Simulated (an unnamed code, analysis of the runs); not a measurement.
Records of electronic-structure calculations.

```
! title: From contact to tunnelling in a linear Bi chain
! method: DFT PBE, plane waves, PAW; transmission of a junction in a chain (and 5 further levels or steps)
! program: the unnamed code and analysis of the runs above
! settings of one run: stretch of the bond -0.2 Å, cutoff 420 eV, 1×1×4 k-mesh, smearing width 0.05 eV
! cost: 12 runs, 9.5 min in all on 4 threads of Intel Xeon Platinum 8488C (Sapphire Rapids), shared host (the runs of this entry)
! notes: The program’s warnings: xc potential rough in thin density. Spin-orbit coupling is left out. Spin-orbit coupling is left out, which matters for the bands of heavy atoms. The lead’s cell of one atom keeps the chain straight and evenly spaced; a zigzag or dimerised form may lie lower.
! conductance, bond stretched by -0.2 Å: 2.92 G₀
! conductance, bond stretched by 0.3 Å: 2.78 G₀
! conductance, bond stretched by 0.7 Å: 1.96 G₀
! conductance, bond stretched by 1.2 Å: 0.916 G₀
! conductance, bond stretched by 1.8 Å: 0.290 G₀
! conductance, bond stretched by 2.5 Å: 0.0671 G₀
! conductance, bond stretched by 3.3 Å: 0.0121 G₀
! conductance, bond stretched by 4.2 Å: 0.00177 G₀
! mean slope of −ln G over the 4 widest gaps: 2.13 per Å, one decade in 1.08 Å
CELL_PARAMETERS angstrom
7.50000 0.00000 0.00000
0.00000 7.50000 0.00000
0.00000 0.00000 34.06089
ATOMIC_POSITIONS crystal
Bi 0.50000 0.50000 0.00000
Bi 0.50000 0.50000 0.08382
Bi 0.50000 0.50000 0.16765
Bi 0.50000 0.50000 0.25147
Bi 0.50000 0.50000 0.33529
Bi 0.50000 0.50000 0.41911
Bi 0.50000 0.50000 0.49706
Bi 0.50000 0.50000 0.58089
Bi 0.50000 0.50000 0.66471
Bi 0.50000 0.50000 0.74853
Bi 0.50000 0.50000 0.83235
Bi 0.50000 0.50000 0.91618
```

[Logs are printed without paths, hosts, clocks, repeated set-up lines and the standing remarks that a program may print on its own settings, such as how far it seeks lower states.]

[Hosts, paths, dates, database ids (printed as entryN), source tags and the programs' standing remarks are cut or masked in the printed files.]
